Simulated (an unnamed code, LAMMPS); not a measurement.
# How settings change the result for Mg2+ TFSI- in gamma-butyrolactone at 330 K (110 atoms), part 4 of 5

Aim: see how far forces, energy, pressure and gap of Mg2+ TFSI- in gamma-butyrolactone at 330 K (110 atoms) move when the settings change, and what each change costs. A setting counts as converged where the r.m.s. difference of forces stays under 1 % of the r.m.s. force.

unnamed code; Kohn-Sham DFT, PBE+D4, PAW (set soft_2), plane waves.

The cell: 4 N, 8 S, 24 O, 24 C, 24 F, 24 H and 2 Mg. The network of contacts between molecules at the start is that of the classical potential that made the cell. The density was typed from a rule of thumb and may lie off the real one at this temperature. The Brillouin zone is sampled at Γ only, in a cell whose shortest periodic width is 11 Å.

So far. Step 9 (Functional revPBE+D4): Forces differ from the reference by 77 meV/Å r.m.s., 6.9 % of their size; the pressure by +0.58 GPa. Step 10 (Cutoff 250 eV): Forces differ from the reference by 357 meV/Å r.m.s., 32 % of their size, far over a tolerance of 1 %; the energy by +1256 meV/atom, the pressure by +2.4 GPa and the gap by +0.051 eV. The setting is coarser than the default on purpose.

### Step 11. Charge -1 (smearing 0.025 eV, spin polarised)

One electron is added with the atoms held, which probes the frontier levels; spin is allowed. Besides, the occupations change to fermi-dirac smearing of 0.025 eV.

input.yaml

```yaml
crystal:
  lattice:
    - [11.4098, 0.0, 0.0]
    - [0.0, 11.4098, 0.0]
    - [0.0, 0.0, 11.4098]
  atoms:
    [... the 110 atom lines of step 3 ...]
total_charge: -1
kpoints:
  mp_grid: { grid: [1, 1, 1] }
hamiltonian:
  xc: pbe
  dispersion: d4
scf:
  occupations: { method: fermi_dirac, width: 0.025 }
  lower_state_search: "off"
output:
  forces: true
  stress: true
  populations: true
  dos:
    method: { smearing: { sigma: 0.08 } }
    de: 0.1
    projected: { site_lists: { C: [C], F: [F], H: [H], Mg: [Mg], "N": ["N"] } }
  eigenvalues: true
  write_density: true
  write_potential: true
  volumetric_format: npy
magnetization:
  spin_polarized: true
```

Started as:

```console
$ dft run input.yaml --threads 4 --pin off --max-ram 8192MiB --backend cpu --events-out ev --progress --plain --runs-dir out
```

Numbers of over 12 decimals in the logs are rounded to 6 here.

Output:

```text
[...]
Crystal: 110 atoms, lattice volume = 1485.368 Å³
Basis set: ecut = 420 eV, 28991 PW (Γ), exchange–correlation on 160×160×160 points (8 copies of the dense FFT grid, shifted against one another)
Bands: 371, of which v1, the nominal top of the filled ones, is band 261 counted from 1 (260 counted from 0)
Symmetry: 1 space group operations
[...]
k-points: 1
[...]
SCF iter   1: F=—  HF=-52091.303365 eV  |F-HF|=—  |Δ(HF+E_count)|=         —  Δρ=6.53e-2 (↑6.53e-2 ↓6.53e-2)  dr2=2.87e2  dr2_m=0.00e0  M=0.000 μB ∫|m|=0.000 μB  β_m=0.30  ethr=3.10e-3  ⟨swp⟩=6.0  Hψ=1654  notcnv=0  defer=30
[...]
SCF iter   3: F=—  HF=-51996.952518 eV  |F-HF|=—  |Δ(HF+E_count)|=    2.60e1  Δρ=1.48e-2 (↑1.48e-2 ↓1.48e-2)  dr2=1.61e1  dr2_m=0.00e0  M=0.000 μB ∫|m|=0.000 μB  β_m=0.49  ethr=3.10e-3  ⟨swp⟩=5.0  Hψ=702  notcnv=0  defer=103
[...]
SCF iter  38: F=-51992.620146 eV  HF=-51992.620146 eV  |F-HF|=6.67e-9  |Δ(HF+E_count)|=  2.91e-11  Δρ=4.36e-7 (↑4.36e-7 ↓8.66e-8)  dr2=8.05e-9  dr2_m=6.52e-10  M=0.980 μB ∫|m|=1.074 μB  β_m=0.27  ethr=1.53e-12  ⟨swp⟩=6.0  Hψ=3259  notcnv=0
SCF iter  39: F=-51992.620146 eV  HF=-51992.620146 eV  |F-HF|=9.09e-10  |Δ(HF+E_count)|=  1.82e-10  Δρ=2.01e-7 (↑2.01e-7 ↓8.15e-8)  dr2=1.34e-9  dr2_m=1.76e-10  M=0.980 μB ∫|m|=1.074 μB  ethr=1.53e-12  ⟨swp⟩=5.0  Hψ=3194  notcnv=0
SCF 1 converged in 39 iterations: F = -51992.620146 eV  dr2 = 1.34e-9
[...]
SCF converged after 39 iterations
Magnetization: 0.9803 μB (260.9901 up, 260.0099 down)
Absolute magnetization: 1.0769 μB (∫|ρ↑−ρ↓|, with the PAW one-centre terms)
[...]
Per-site moments (μB) at R_I (Å): [(0.00234267, 0.628255), (0.011712, 0.601725), (0.00776887, 0.601725), (0.00664419, 0.607727), (0.00313314, 0.543020), [...]
Free energy (F): -51992.620146 eV
[...]
Internal energy: -51992.573141 eV  (E = F + TS)
E sigma→0 (E₀):  -51992.596644 eV
Entropy (-TS):   -0.047004 eV (-0.427 meV/atom)
Fermi energy:    4.655647 eV
[...]
Σ components = -51992.620146   (vs F -51992.620146, Δ=0.00e0)
--- Forces (eV/Å), atoms counted from 1 ---
  atom   1  N     -0.30061753    -1.48416299    -0.40211190
  atom   2  S      3.49729252    -0.34319748     0.09530052
  atom   3  O     -1.60325858    -0.07985553     0.09291039
  atom   4  O     -0.13623833    -0.06947392    -0.38840441
[...]
atom 110  Mg    -0.46324825     0.03749439     0.53930745
  max |Σ_I F_I| component: 2.11e-5 eV/Å
--- Stress (GPa, compression-positive) ---
        3.376841      -0.930410      -0.215702
       -0.930410       1.912673       0.833509
       -0.215703       0.833508       1.809138
  P = ⅓ Tr σ = 2.3662 GPa (23.662 kbar)
--- Band table (eV) ---
[...]
--- Löwdin populations: 110 sites ---
  site symbol       q [e]    m [muB]
     0      N      5.8332     0.0043
     1      S      3.7843     0.0426
     2      O      6.8126     0.0125
[...]
109     Mg      8.3859    -0.0001
  spilling = 0.014638 (of n_electrons = 521.000000)
```

Elapsed: 76 s, on 4 threads of Arm Neoverse V2, shared host; peak memory 3.1 GiB; 5 min of CPU time.

Keys that differ from the reference: magnetization.spin_polarized = true, scf.lower_state_search = "off", scf.occupations.method = "fermi_dirac", scf.occupations.width = 0.025 and total_charge = -1.

Forces differ from the reference by 203 meV/Å r.m.s., 18 % of their size. It took 3.8 times the reference's time (shared host, so rough). The charged cell sits on a uniform background, and 3 levels, counted over both spins, are partly filled, with a moment of 0.98 μB; smearing, self-interaction or a start without moments can each leave the charge so.

The run gave:

```
free energy                             : -51992.6201 eV
free energy per atom                    : -472.6602 eV/atom
SCF cycles                              : 39
pressure                                : 2.366 GPa
r.m.s. force component                  : 1.074 eV/Å
longest force                           : 4.581 eV/Å
Fermi energy                            : 4.656 eV
levels partly filled by over 2 per cent : 3
total moment                            : 0.9803 μB
absolute moment                         : 1.077 μB
spilling of the projection              : 0.01464
```

Length of the force by element and coordination:

```csv
element,coordination,atoms,mean length of the force (eV/Å),spread,least,most
C,all,24,2.55,0.963,1.32,4.58
C,3,4,1.70,0.218,1.32,1.88
C,4,20,2.73,0.962,1.44,4.58
F,all,24,1.30,0.591,0.315,2.53
H,all,24,0.901,0.436,0.231,1.73
Mg,all,2,0.749,0.0367,0.712,0.785
N,all,4,1.03,0.328,0.742,1.57
O,all,24,1.32,0.572,0.401,2.46
O,1,8,1.09,0.589,0.401,2.09
O,2,16,1.44,0.527,0.417,2.46
S,all,8,2.93,0.769,1.81,4.20
```

Löwdin charges by element and coordination (they lack the spilled electrons, 0.069 e an atom on average):

```csv
element,coordination,atoms,mean charge (e),spread,least,most
C,all,24,0.195,0.428,-0.331,0.670
C,3,4,0.544,0.0218,0.519,0.572
C,4,20,0.126,0.437,-0.331,0.670
F,all,24,-0.215,0.02,-0.254,-0.178
H,all,24,0.205,0.0132,0.179,0.233
Mg,all,2,1.62,0.0011,1.61,1.62
N,all,4,-0.852,0.0189,-0.881,-0.833
O,all,24,-0.633,0.198,-0.827,-0.223
O,1,8,-0.720,0.014,-0.748,-0.697
O,2,16,-0.590,0.230,-0.827,-0.223
S,all,8,2.19,0.0259,2.16,2.24
```

Magnetic moments by element and coordination:

```csv
element,coordination,atoms,mean moment (μB),spread,least,most
C,all,24,0.0069,0.0153,-0.0027,0.0568
C,3,4,0.0378,0.0152,0.0162,0.0568
C,4,20,7.0e-4,0.0026,-0.0027,0.0098
F,all,24,7.0e-4,0.0011,-3.0e-4,0.0045
H,all,24,0.001,0.0016,-2.0e-4,0.0051
Mg,all,2,0.0015,0.001,5.0e-4,0.0025
N,all,4,8.0e-4,9.0e-4,0,0.0023
O,all,24,0.0049,0.006,-1.0e-4,0.0191
O,1,8,2.0e-4,0,2.0e-4,3.0e-4
O,2,16,0.0072,0.0062,-1.0e-4,0.0191
S,all,8,0.0038,0.0044,1.0e-4,0.0117
```

Density of states as counts of states in windows of 1 eV (from the Fermi level), total and the larger projections:

```csv
from (eV),to (eV),total up,total down,F p,C p,H s
-10,-9,28.8,28.7,37.5,4.1,1.6
-9,-8,28.4,28.4,31.8,8.8,2.8
-8,-7,21.7,21.9,10.8,7.6,2.3
-7,-6,23.4,23.3,3.2,6.8,2.6
-6,-5,13.3,13.4,0.7,2.5,1.7
-5,-4,2.9,3.0,0.0,0.7,0.1
-4,-1,0.0,0.0,0.0,0.0,0.0
-1,0,1.0,0.0,0.0,0.4,0.1
0,1,11.1,11.8,1.4,6.6,1.5
1,2,14.1,14.4,2.2,5.6,2.3
2,3,14.8,14.7,1.7,4.9,2.4
3,4,15.5,15.5,1.7,6.3,2.8
4,5,18.2,18.0,1.6,7.3,3.5
```

The curve was stored every 0.100 eV, coarse against its broadening of 0.08 eV, so these counts are rough.

Between -26 and -10 eV lie 197 more states.

The stored curve holds about 435 of the 521 electrons; the rest, give or take the few that broadening carries across the Fermi level, lie in deeper levels below its range.

Not all projections were asked for or kept, so they needn't add up to the total.

The levels nearest the highest filled one (over half full), pooled over k-points and spins:

```csv
level less the highest filled one (eV),occupation
-4.90,1
-4.90,1
-4.88,1
-4.65,1
-4.65,1
0,0.52
0.0237,0.296
0.0441,0.157
0.105,0.016
0.117,0.01
0.177,0.001
0.245,0
```

Spin density in the bc plane at fractional x = 0.275, with atoms of S and F and O and C and H within 0.2 Å of it.

Ten even steps from '0' (-0.01 e/Å³) to '9' (0.13 e/Å³), each cell a mean:
```
00000001110100000000000000000000
00000000002520120000000000000000
00000000014940010000000000000000
00000000011100000000000000000000
00000000000000000000000000000000
00000000000000000000000000000000
00000000000000000000000000000000
00000000000000000000000000000000
00000000000000000000000000000000
00000000000000000000000000000000
00000000000000000000000000000000
00000000000000000000000000000000
00000000000000000000000000000000
00000000000000000000000000000000
00000000000000000000000000000000
00000000000000000000000000000000
00000000000000000000000000011000
00000000001242000000000011000000
00000000011364100000000001000000
00000000001121000000000000000000
00000000000000000000000000000000
00000000000000000000000000000000
00000000000000000000000000000000
00000001100000000000000000000000
```
Columns run along b (11.4 Å), rows up along c (11.4 Å). Atoms in or near the plane, at fractional coordinates: S at (0.82, 0.32), S at (0.80, 0.09), F at (0.82, 0.74), O at (0.46, 0.93), C at (0.36, 0.89), C at (0.32, 0.76), H at (0.14, 0.71), H at (0.11, 0.91).

Valence density in the bc plane at fractional x = 0.275, with atoms of S and F and O and C and H within 0.2 Å of it. It is the smooth field of the valence electrons, not physical close to the nuclei.

Values in units of 1e0 e/Å³, 13 rows by 16 columns, each cell a mean:
```
0.0 0.5 0.6 0.6 1.4 0.9 1.6 4.6 1.2 0.1 0.0 0.0 0.1 0.1 0.1 0.0
0.0 0.6 0.9 0.4 0.4 1.5 1.7 2.6 0.7 0.0 0.0 0.0 0.0 0.1 0.1 0.0
0.0 0.1 0.3 0.5 0.9 1.6 0.6 0.1 0.0 0.0 0.0 0.1 0.9 1.7 0.1 0.0
0.0 0.2 0.9 0.6 0.8 1.3 0.7 0.1 0.0 0.2 0.8 0.7 3.1 5.9 0.4 0.0
0.0 0.1 0.2 0.1 0.1 0.1 0.1 0.0 0.0 0.6 2.6 1.2 0.7 0.3 0.1 0.0
0.0 0.0 0.0 0.0 0.0 0.0 0.0 0.0 0.0 0.1 0.2 0.3 1.0 0.3 0.1 0.0
0.5 0.2 0.0 0.2 0.2 0.1 0.1 0.2 0.0 0.0 0.0 0.1 0.2 0.1 0.1 0.1
2.7 1.0 0.1 0.3 0.8 0.5 0.2 0.2 0.0 0.0 0.7 1.9 0.6 0.3 0.3 0.4
0.3 0.1 0.0 0.2 1.2 1.0 0.5 0.7 0.2 0.1 1.0 2.9 1.4 0.7 0.5 0.1
0.0 0.0 0.0 0.1 0.3 0.6 1.4 1.4 0.3 0.0 0.1 0.2 0.6 0.9 0.4 0.0
0.0 0.0 0.0 0.0 0.0 0.1 0.5 0.3 0.1 0.1 0.3 0.3 0.5 0.8 0.3 0.0
0.0 0.0 0.0 0.0 0.0 0.0 0.1 0.1 0.0 0.3 2.7 2.4 0.9 0.9 0.4 0.1
0.0 0.0 0.0 0.2 0.4 0.1 0.1 0.2 0.1 0.1 0.7 0.8 0.6 0.7 0.4 0.1
```
Columns run along b (11.4 Å), rows up along c (11.4 Å). Atoms in or near the plane, at fractional coordinates: S at (0.82, 0.32), S at (0.80, 0.09), F at (0.82, 0.74), O at (0.46, 0.93), C at (0.36, 0.89), C at (0.32, 0.76), H at (0.14, 0.71), H at (0.11, 0.91).

### Step 12. Other settings

Changed here: basis.ecutrho_ratio = 8, scf.occupations.method = "gaussian" and scf.occupations.width = 0.01.

input.yaml, the sections that differ from step 11:

```yaml
scf:
  occupations: { method: gaussian, width: 0.01 }
output:
  forces: true
  stress: true
  populations: intrinsic
  dos:
    method: { smearing: { sigma: 0.1 } }
    de: 0.1
    projected: { site_lists: { C: [C], F: [F], H: [H], Mg: [Mg], "N": ["N"] } }
  eigenvalues: true
basis:
  ecutrho_ratio: 8
# crystal, kpoints, hamiltonian: as in step 11
# total_charge: removed
# magnetization: removed
```

Output:

```text
[...]
Crystal: 110 atoms, lattice volume = 1485.368 Å³
Basis set: ecut = 420 eV, 28991 PW (Γ), exchange–correlation on 216×216×216 points (8 copies of the dense FFT grid, shifted against one another)
Bands: 370, of which v1, the nominal top of the filled ones, is band 260 counted from 1 (259 counted from 0)
Symmetry: 1 space group operations
[...]
k-points: 1
[...]
SCF iter   1: F=—  HF=-51997.278338 eV  |F-HF|=—  |Δ(HF+E_count)|=         —  Δρ=6.81e-3  dr2=7.64e-1  ethr=1.77e-3  ⟨swp⟩=6.0  Hψ=1560  notcnv=0  defer=96
[...]
SCF iter  10: F=—  HF=-51997.033607 eV  |F-HF|=—  |Δ(HF+E_count)|=   4.17e-8  Δρ=4.51e-6  dr2=2.85e-7  ethr=1.95e-10  ⟨swp⟩=2.0  Hψ=515  notcnv=0  defer=104
SCF iter  11: F=-51997.033607 eV  HF=-51997.033607 eV  |F-HF|=1.06e-8  |Δ(HF+E_count)|=   5.49e-8  Δρ=1.09e-6  dr2=2.27e-8  ethr=1.92e-11  ⟨swp⟩=13.0  Hψ=2096  notcnv=0
SCF 1 converged in 11 iterations: F = -51997.033607 eV  dr2 = 2.27e-8
[...]
SCF converged after 11 iterations
Free energy (F): -51997.033607 eV
[...]
Internal energy: -51997.033607 eV  (E = F + TS)
E sigma→0 (E₀):  -51997.033607 eV
Fermi energy:    2.198067 eV
[...]
Σ components = -51997.033607   (vs F -51997.033607, Δ=0.00e0)
--- Forces (eV/Å), atoms counted from 1 ---
  atom   1  N     -0.22112573    -1.37848002    -0.34193641
  atom   2  S      4.07377601    -0.67819013     0.44761004
  atom   3  O     -2.13793011     0.16612066     0.19003678
  atom   4  O     -0.40843806     0.00804606    -0.52633174
[...]
atom 110  Mg    -0.23729235    -0.22495275     0.67813829
  max |Σ_I F_I| component: 4.85e-5 eV/Å
--- Stress (GPa, compression-positive) ---
        2.964598      -0.982167      -0.291280
       -0.982168       1.443145       0.780381
       -0.291280       0.780380       1.507123
  P = ⅓ Tr σ = 1.9716 GPa (19.716 kbar)
--- Band table (eV) ---
[...]
--- intrinsic populations: 110 sites ---
  site symbol       q [e]
     0      N      6.0304
     1      S      3.8238
     2      O      6.9478
[...]
109     Mg      8.3853
  spilling = -0.000000 (of n_electrons = 520.000000)
```

Wall time 21 s (4 threads); peak memory 2.7 GiB.

Forces differ from the reference by 0.005 meV/Å r.m.s., 5.0e-4 % of their size, well within a tolerance of 1 %.

### Step 13. The ladder side by side

Each row is set against the plane-wave reference (Kohn-Sham DFT, PBE+D4, PAW (set soft_2), plane waves; r.m.s. force component 1.12 eV/Å). Energies are set beside the reference only for runs with its functional, potentials and electron count. The program adds a Pulay correction for the finite basis to its stress, so pressure follows the cutoff otherwise than in a code without one. Times are for 4 threads of Arm Neoverse V2, shared host. The reference's time includes grids, which some other runs skip.

```csv
run,"Δ force, r.m.s. (meV/Å)",share of r.m.s. force (%),Δ energy (meV/atom),Δ pressure (GPa),Δ gap (eV),cycles,time,host memory (GiB)
reference,-,-,-,-,-,11,20 s,1.9
functional HSE06+D4,477,42.6,-,-4.09,1.91,19,4.5 min,4.6
spin polarised §,0.021,0.0019,0,0,0,12,22 s,2.2
dispersion D3(BJ),9.71,0.867,-,0.105,0,11,18 s,1.9
support functions low,5.27,0.471,-5.90,-0.0165,-0.0022,12,2.5 min,3.9
cutoff 500 eV,3.34,0.298,-3.68,0.0011,-6.0e-4,11,24 s,2.4
functional revPBE+D4,76.9,6.86,-,0.576,0.0048,11,19 s,1.9
cutoff 250 eV,357,31.9,1256,2.36,0.0509,10,11 s,1.1
"charge -1 (smearing 0.025 eV, spin polarised)",203,18.1,-,-,-,39,76 s,3.1
"basis.ecutrho_ratio = 8, scf.occupations.method = "gaussian" and scf.occupations.width = 0.01",0.005,5.0e-4,-0.0042,0,0,11,21 s,2.7
```

§ No starting moments were typed, so this run doesn't test for magnetism.

[end of part 4 of 5]

[Logs are printed without paths, hosts, clocks, repeated set-up lines and the standing remarks that a program may print on its own settings, such as how far it seeks lower states.]

[Hosts, paths, dates, database ids (printed as entryN), source tags and the programs' standing remarks are cut or masked in the printed files.]
